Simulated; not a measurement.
# How many bands does the GW gap of AlAs (honeycomb monolayer) need?

Wanted: a G0W0 gap for AlAs (honeycomb monolayer) that is converged in bands and cutoff, or an estimate of the limit.

Program: an electronic-structure code. Level of theory: G0W0 on PBE, plane waves, PAW; PAW set soft_1. Results are calculated unless marked as measured.

### Step 1. Set-up

The cell holds 2 atoms: 1 Al and 1 As. Its edges and angles: a = 4.057 Å, b = 4.057 Å, c = 24.100 Å, α = 90.0°, β = 90.0°, γ = 120.0°. Vacuum lies along c.

The structure was relaxed with PBE. The runs that relaxed it are not among those shown. The Coulomb interaction is cut off across the vacuum.

### Step 2. 109 empty bands, screening to 27 eV

G0W0 replaces the xc potential by the self-energy, built once from these orbitals. Only a window of levels is corrected, while the sums run over the empty bands that the input names. This step takes PAW set soft_1 files.

The input, input.yaml:

```yaml
crystal:
  lattice:
    - [4.0571401681, 0.0, 0.0]
    - [-2.0285700841, 3.5135864523, 0.0]
    - [0.0, 0.0, 24.1]
  atoms:
    - { symbol: Al, position: [0.3333333333, 0.6666666667, 0.4909460612] }
    - { symbol: As, position: [0.6666666667, 0.3333333333, 0.5090539388] }
  periodic: [true, true, false]
kpoints:
  mp_grid: { grid: [6, 6, 1] }
hamiltonian:
  xc: pbe
  pseudopotentials: { kind: paw, paw: { folder: soft_1 } }
scf:
  occupations: { method: fixed }
gw:
  n_empty_bands: 109
  ecut_chi: 27.0
  qp_bands: [v2, c2]
  qp_kpoints: band_edges
  screening: { model: contour_deformation }
```

Run with:

```console
> dft run input.yaml --threads 8 --pin off --max-ram 17510MiB --backend cpu --events-out ev --progress --plain --runs-dir out
```

Numbers of over 12 decimals in the logs are rounded to 6 here.

What it wrote:

```text
Engine: dft, aarch64-unknown-linux-gnu
Pseudopotentials: kind: paw
Pseudopotential: Al, paw, valence charge 3, recommended cutoff 420 eV (normal), soft_1/Al.paw
Pseudopotential: As, paw, valence charge 15, recommended cutoff 420 eV (normal), soft_1/As.paw
Functional definition: PBE
  parameter kappa = 0.804
  parameter beta = 0.066725
  exchange = pbe_x(kappa = kappa, mu = beta*pi^2/3)
  correlation = pbe_c(beta = beta)
Crystal: 2 atoms, lattice volume = 343.548 Å³
Basis set: ecut = 420 eV, 6681 PW (Γ)
Bands: 13, of which v1, the nominal top of the filled ones, is band 9 counted from 1 (8 counted from 0)
Symmetry: 6 space group operations
Space group: P3m1 (ITA 156), of the structure as read, at distance tolerance 7.0e-5 Å
k-points: 7 of 36 (time reversal used)
Non-local potential: Al, projectors of the file, l = 0: 2, l = 1: 2, l = 2: 1
Non-local potential: As, projectors of the file, l = 0: 2, l = 1: 2, l = 2: 3, l = 3: 1
PAW form: soft (Blöchl's): semilocal exchange-correlation on the pseudo side does not see the compensation charge
PAW one-centre angular grid: Al, 110 points (default); XC on 64 Gauss nodes
PAW one-centre angular grid: As, 590 points (default); XC on 64 Gauss nodes
Initial density: superposition of atomic densities (neutral atoms: chi_scale 0, normalization atom)
Initial wavefunctions: pseudopotential atomic-orbital guess
Functional: x = pbe(κ = 0.804, μ = 0.219515), c = pbe(β = 0.066725)
SCF iter   1: F=—  HF=-5394.075043 eV  |F-HF|=—  |Δ(HF+E_count)|=         —  Δρ=1.58e-2  dr2=1.75e0  ethr=3.10e-3  ⟨swp⟩=6.6  Hψ=549  notcnv=0  defer=11
preconditioner: auto → none  [insulator: Δε(μ)=1.932 eV  Ē_g=9.302 eV  n_scr=12 (ndim 8)  ℏωp=5.7 eV  f_vac=0.769  ε∞_Penn≈1.4]
SCF iter   2: F=—  HF=-5393.765890 eV  |F-HF|=—  |Δ(HF+E_count)|=   3.09e-1  Δρ=7.79e-3  dr2=7.92e-1  ethr=3.10e-3  ⟨swp⟩=4.9  Hψ=254  notcnv=0  defer=13
SCF iter   3: F=—  HF=-5393.663781 eV  |F-HF|=—  |Δ(HF+E_count)|=   1.02e-1  Δρ=4.82e-3  dr2=2.84e-1  ethr=3.10e-3  ⟨swp⟩=3.9  Hψ=252  notcnv=0  defer=14
SCF iter   4: F=—  HF=-5393.617737 eV  |F-HF|=—  |Δ(HF+E_count)|=   4.60e-2  Δρ=2.42e-3  dr2=4.42e-2  ethr=1.58e-3  ⟨swp⟩=2.7  Hψ=150  notcnv=0  defer=12
SCF iter   5: F=—  HF=-5393.609595 eV  |F-HF|=—  |Δ(HF+E_count)|=   8.14e-3  Δρ=6.23e-4  dr2=1.86e-3  ethr=2.45e-4  ⟨swp⟩=2.7  Hψ=146  notcnv=0  defer=14
SCF iter   6: F=—  HF=-5393.609369 eV  |F-HF|=—  |Δ(HF+E_count)|=   2.25e-4  Δρ=1.19e-4  dr2=8.33e-5  ethr=1.03e-5  ⟨swp⟩=2.9  Hψ=136  notcnv=0  defer=14
SCF iter   7: F=—  HF=-5393.609370 eV  |F-HF|=—  |Δ(HF+E_count)|=   8.15e-7  Δρ=2.99e-5  dr2=2.34e-6  ethr=4.63e-7  ⟨swp⟩=2.6  Hψ=131  notcnv=0  defer=14
SCF iter   8: F=-5393.609371 eV  HF=-5393.609371 eV  |F-HF|=3.84e-9  |Δ(HF+E_count)|=   4.46e-7  Δρ=2.96e-6  dr2=3.67e-8  ethr=5.56e-10  ⟨swp⟩=11.4  Hψ=705  notcnv=0
SCF 1 converged in 8 iterations: F = -5393.609371 eV  dr2 = 3.67e-8
  greatest PAW one-centre occupation: 0.999 electrons in one spin orbital (limit 2), on the As atom at site 1 (counted from 0), in its partial waves of l = 2
NSCF: frozen V_eff on 7 k-points
G₀W₀ screening: q 1/7
[... further progress lines ...]
SCF converged after 8 iterations
Free energy (F): -5393.609371 eV
Harris-Foulkes:  -5393.609371 eV  (|F-HF|=3.84e-9)
Internal energy: -5393.609371 eV  (E = F + TS)
E sigma→0 (E₀):  -5393.609371 eV
Fermi energy:    -5.191696 eV
--- Per-component energies (eV) ---
  E_band       = -469.124528
  E_kinetic    = 118.261623
  E_local      = -13446.790959  (includes V_loc(G=0)·N_el)
  E_nonlocal   = -383.052341
  E_hartree    = 6729.575229
  E_xc         = -106.613365
  E_vxc        = -100.833629  (∫ρ·V_xc dr)
  E_paw        = -2482.896380  (= ΣΔE_a)
  E_vpaw       = -115.852691  (= ΣTr[D̂ρ^β])
  E_aug_tail   = -0.000008  (compensation charges beyond the density's cutoff)
  E_ewald      = 4177.906832
  E_smearing   = -0.000000  (= −TS)
  E_closure    = -0.000000  (closes the sum)
  Σ components = -5393.609371   (vs F -5393.609371, Δ=0.00e0)
--- Band table (eV; the first three rows and the last of 7) ---
  k-point 0: bands = [... 5 lower, -16.0541, -7.2230, -5.7752, -5.7752, -3.4933, -1.4596, -0.4718, -0.4718]
  k-point 1: bands = [... 5 lower, -15.8400, -7.6028, -6.7592, -6.1149, -2.5094, -1.3187 (-1.3187°), -0.2741, 0.1627]
  k-point 2: bands = [... 5 lower, -15.3116, -9.4543, -6.6372, -6.1374, -2.7414, -1.9717, 0.1003, 1.0629]
  k-point 6: bands = [... 5 lower, -14.7866, -10.1217, -8.3967, -5.1917, -3.0314, -0.1576, 1.0718, 1.7461]
  ° read free of the cell's end (the report's vacuum.weakly_bound_levels)
--- G₀W₀: contour deformation, 6 samples at zero and on the imaginary axis and 2 off it, 36 q-points, 109 empty bands' worth ---
  eigenvalues of the whole cell's RPA ε∞ on this k-mesh (on a slab, of 1 + 4πα/V) = 1.1239, 2.6948, 2.6948; static W/v taken at q = 0 is 0.589360
  gw.qp_kpoints: band_edges: 6 of 7 stored k-points solved, in 1 pass; an edge of the gap read off the rows below is read off those points alone
    valence top: of the k-points left out ik 4 came nearest to being solved in a further pass, in band 9 (counted from 1, as in the quasiparticle table): it holds the edge there only if its correction is more favourable than any solved in that band by at least 0.996 eV; those differ by 0.272 eV
    conduction bottom: of the k-points left out ik 4 came nearest to being solved in a further pass, in band 10 (counted from 1, as in the quasiparticle table): it holds the edge there only if its correction is more favourable than any solved in that band by at least 1.195 eV; those differ by 0.307 eV
    ik  band        ε_KS         Σx   Σc(E_QP)       V_xc       Z   E_QP_lin       E_QP  E_QP is
     0     8     -5.7752   -15.9676     1.8139   -13.8941  0.7322    -6.0369    -6.0347  root
     0     9     -5.7752   -15.9676     1.8139   -13.8941  0.7322    -6.0369    -6.0347  root
     0    10     -3.4933    -8.0056    -2.8656   -11.8350  0.7496    -2.4941    -2.5295  root
     0    11     -1.4596    -3.1539    -2.2433    -5.8846  0.7833    -0.9623    -0.9722  root
     1     8     -6.7592   -13.3955     2.1893   -10.6634  0.6775    -7.3223    -7.3020  root
     1     9     -6.1149   -15.7952     1.8938   -13.6021  0.7261    -6.4173    -6.4142  root
     1    10     -2.5094    -6.9147    -2.9401   -10.7184  0.7376    -1.6116    -1.6458  root
     1    11     -1.3187    -4.3036    -2.7774    -7.7194  0.7493    -0.6603    -0.6803  root
     2     8     -6.6372   -15.7099     2.0824   -13.2746  0.7157    -6.9949    -6.9901  root
     2     9     -6.1374   -13.0626     1.8493   -10.6820  0.6953    -6.6832    -6.6686  root
     2    10     -2.7414    -6.6630    -3.0612   -10.5847  0.7361    -1.8497    -1.8808  root
     2    11     -1.9717    -5.3736    -3.1160    -9.1901  0.7221    -1.2450    -1.2712  root
     3     8     -6.8510   -15.7078     2.1691   -13.1683  0.7117    -7.2273    -7.2213  root
     3     9     -5.5552   -13.4978     1.6282   -11.4114  0.7110    -6.0218    -6.0133  root
     3    10     -3.1660    -6.1436    -2.8424    -9.7354  0.7344    -2.3946    -2.4166  root
     3    11     -2.6777    -5.4562    -3.0622    -9.2454  0.7444    -1.9306    -1.9508  root
     5     8     -7.6388   -15.1272     2.3589   -12.3408  0.6859    -8.0751    -8.0663  root
     5     9     -5.5741   -13.3582     1.6121   -11.2785  0.7110    -6.0507    -6.0417  root
     5    10     -2.7679    -5.6635    -2.9313    -9.2871  0.7231    -2.0548    -2.0756  root
     5    11     -1.2592    -6.4616    -3.4126   -10.7383  0.7204    -0.3499    -0.3951  root
     6     8     -8.3967   -14.9149     2.7189   -11.7290  0.6536    -8.8720    -8.8638  root
     6     9     -5.1917   -13.8442     1.5368   -11.8987  0.7189    -5.6066    -5.6005  root
     6    10     -3.0314    -5.2330    -2.9795    -8.8691  0.7247    -2.3571    -2.3747  root
     6    11     -0.1576    -3.2157    -3.1372    -6.8727  0.7310     0.3501     0.3622  root
```

Wall time 11 s (8 threads of Arm Neoverse V1, shared host); peak memory 1.5 GiB.

The column dr2 measures how far the density is from self-consistency, as an energy; F and HF (Harris–Foulkes) agree once it is small.

This step gave:

```
bands summed                                 : 118
plane waves in the screening matrix          : 111
q-points in the mesh                         : 36
G0W0 gap on the mesh                         : 3.071 eV
k of the valence top                         : 0.3333, 0.3333, 0
k of the conduction bottom                   : 0, 0, 0
starting gap on the mesh                     : 1.698 eV
Z at the valence top                         : 0.7189
Z at the conduction bottom                   : 0.7496
least direct G0W0 gap on the computed points : 3.226 eV
```

The gap on the mesh goes from 1.70 eV to 3.07 eV, a correction of +1.37 eV. Between the two edge states, bare exchange in place of the xc potential would open the gap by 5.77 eV, and correlation takes back 4.40 eV.

### Step 3. 309 empty bands, screening to 54 eV

Another rung: the empty bands reach about as high as the screening cutoff, so the two stay in balance.

Edit input.yaml of step 2 so:

```diff
@@ -17,4 +17,4 @@
 gw:
-  n_empty_bands: 109
-  ecut_chi: 27.0
+  n_empty_bands: 309
+  ecut_chi: 54.0
   qp_bands: [v2, c2]
```

What it wrote:

```text
[...]
Crystal: 2 atoms, lattice volume = 343.548 Å³
Basis set: ecut = 420 eV, 6681 PW (Γ)
Bands: 13, of which v1, the nominal top of the filled ones, is band 9 counted from 1 (8 counted from 0)
Symmetry: 6 space group operations
[...]
k-points: 7 of 36 (time reversal used)
[...]
SCF iter   1: F=—  HF=-5394.075043 eV  |F-HF|=—  |Δ(HF+E_count)|=         —  Δρ=1.58e-2  dr2=1.75e0  ethr=3.10e-3  ⟨swp⟩=6.6  Hψ=549  notcnv=0  defer=11
[...]
SCF iter   8: F=-5393.609371 eV  HF=-5393.609371 eV  |F-HF|=3.84e-9  |Δ(HF+E_count)|=   4.46e-7  Δρ=2.96e-6  dr2=3.67e-8  ethr=5.56e-10  ⟨swp⟩=11.4  Hψ=705  notcnv=0
SCF 1 converged in 8 iterations: F = -5393.609371 eV  dr2 = 3.67e-8
[...]
NSCF: frozen V_eff on 7 k-points
G₀W₀ screening: q 1/7
[... further progress lines ...]
SCF converged after 8 iterations
Free energy (F): -5393.609371 eV
[...]
Internal energy: -5393.609371 eV  (E = F + TS)
E sigma→0 (E₀):  -5393.609371 eV
Fermi energy:    -5.191696 eV
[...]
--- Band table (eV; the first three rows and the last of 7) ---
  k-point 0: bands = [... 5 lower, -16.0541, -7.2230, -5.7752, -5.7752, -3.4933, -1.4596, -0.4718, -0.4718]
  k-point 1: bands = [... 5 lower, -15.8400, -7.6028, -6.7592, -6.1149, -2.5094, -1.3187 (-1.3187°), -0.2741, 0.1627]
  k-point 2: bands = [... 5 lower, -15.3116, -9.4543, -6.6372, -6.1374, -2.7414, -1.9717, 0.1003, 1.0629]
  k-point 6: bands = [... 5 lower, -14.7866, -10.1217, -8.3967, -5.1917, -3.0314, -0.1576, 1.0718, 1.7461]
  ° read free of the cell's end (the report's vacuum.weakly_bound_levels)
[...]
0     8     -5.7752   -15.9676     1.4718   -13.8941  0.7258    -6.3895    -6.3769  root
     0     9     -5.7752   -15.9676     1.4718   -13.8941  0.7258    -6.3895    -6.3769  root
     0    10     -3.4933    -8.0056    -3.0566   -11.8350  0.7433    -2.6997    -2.7205  root
     0    11     -1.4596    -3.1539    -2.3444    -5.8846  0.7822    -1.0675    -1.0733  root
     1     8     -6.7592   -13.3955     1.9941   -10.6634  0.6717    -7.5357    -7.4971  root
     1     9     -6.1149   -15.7952     1.5667   -13.6021  0.7202    -6.7559    -6.7413  root
     1    10     -2.5094    -6.9147    -3.1378   -10.7184  0.7323    -1.8247    -1.8435  root
     1    11     -1.3187    -4.3036    -2.9330    -7.7194  0.7468    -0.8251    -0.8359  root
[...]
6     8     -8.3967   -14.9149     2.4984   -11.7290  0.6503    -9.1069    -9.0842  root
     6     9     -5.1917   -13.8442     1.2737   -11.8987  0.7112    -5.8815    -5.8636  root
     6    10     -3.0314    -5.2330    -3.1590    -8.8691  0.7199    -2.5455    -2.5543  root
     6    11     -0.1576    -3.2157    -3.2769    -6.8727  0.7280     0.2119     0.2225  root
```

It took 55 s on 8 threads; peak memory 4.3 GiB.

Numbers from this step:

* bands summed: 318
* plane waves in the screening matrix: 335
* q-points in the mesh: 36
* G0W0 gap on the mesh: 3.143 eV
* k of the valence top: 0.3333, 0.3333, 0
* k of the conduction bottom: 0, 0, 0
* starting gap on the mesh: 1.698 eV
* Z at the valence top: 0.7112
* Z at the conduction bottom: 0.7433
* least direct G0W0 gap on the computed points: 3.309 eV

Against the run with 6×6×1 mesh, 109 empty bands, screening to 27 eV, PAW set soft_1 files, the gap moves by +0.07 eV.

### Step 4. 666 empty bands, screening to 90 eV

Edit input.yaml of step 3 so:

```diff
@@ -16,5 +16,6 @@
   occupations: { method: fixed }
+  convergence: { dr2_threshold: 1.0e-10 }
 gw:
-  n_empty_bands: 309
-  ecut_chi: 54.0
+  n_empty_bands: 666
+  ecut_chi: 90.0
   qp_bands: [v2, c2]
```

What it wrote:

```text
[...]
Crystal: 2 atoms, lattice volume = 343.548 Å³
Basis set: ecut = 420 eV, 6681 PW (Γ)
Bands: 13, of which v1, the nominal top of the filled ones, is band 9 counted from 1 (8 counted from 0)
Symmetry: 6 space group operations
[...]
k-points: 7 of 36 (time reversal used)
[...]
1    11     -1.3187    -4.3035    -3.0129    -7.7193  0.7462    -0.9086    -0.9158  root
[...]
6     8     -8.3967   -14.9149     2.3562   -11.7290  0.6491    -9.2645    -9.2264  root
     6     9     -5.1917   -13.8442     1.0988   -11.8986  0.7089    -6.0688    -6.0384  root
     6    10     -3.0314    -5.2331    -3.2337    -8.8691  0.7194    -2.6229    -2.6291  root
     6    11     -0.1576    -3.2157    -3.3433    -6.8727  0.7256     0.1478     0.1561  root
[key lines of the parts left out:]
SCF converged after 10 iterations
Free energy (F): -5393.609371 eV
Fermi energy:    -5.191671 eV
```

Wall time 4.6 min (8 threads); peak memory 12 GiB.

This step gave:

```yaml
bands_summed: 675
plane_waves_in_the_screening_matrix: 679
g0w0_gap_on_the_mesh: 3.178 eV
k_of_the_valence_top: 0.3333, 0.3333, 0
k_of_the_conduction_bottom: 0, 0, 0
starting_gap_on_the_mesh: 1.698 eV
least_direct_g0w0_gap_on_the_computed_points: 3.409 eV
```

Against the run with 6×6×1 mesh, 309 empty bands, screening to 54 eV, PAW set soft_1 files, the gap moves by +0.04 eV.

[end of part 1 of 2]

[Paths, hosts, dates, memory and timing lines, banners, echoed tables and standing remarks are left out of the program output.]

[Logs are printed without paths, hosts, clocks, repeated set-up lines and the standing remarks that a program may print on its own settings, such as how far it seeks lower states.]

[Runs of the session that timed out or met a known fault of the program may be left out.]

[Cells called generated may have been cut or substituted from an entry of the Crystallography Open Database or the Materials Project.]

[Hosts, paths, dates, database ids (printed as entryN), source tags and the programs' standing remarks are cut or masked in the printed files.]
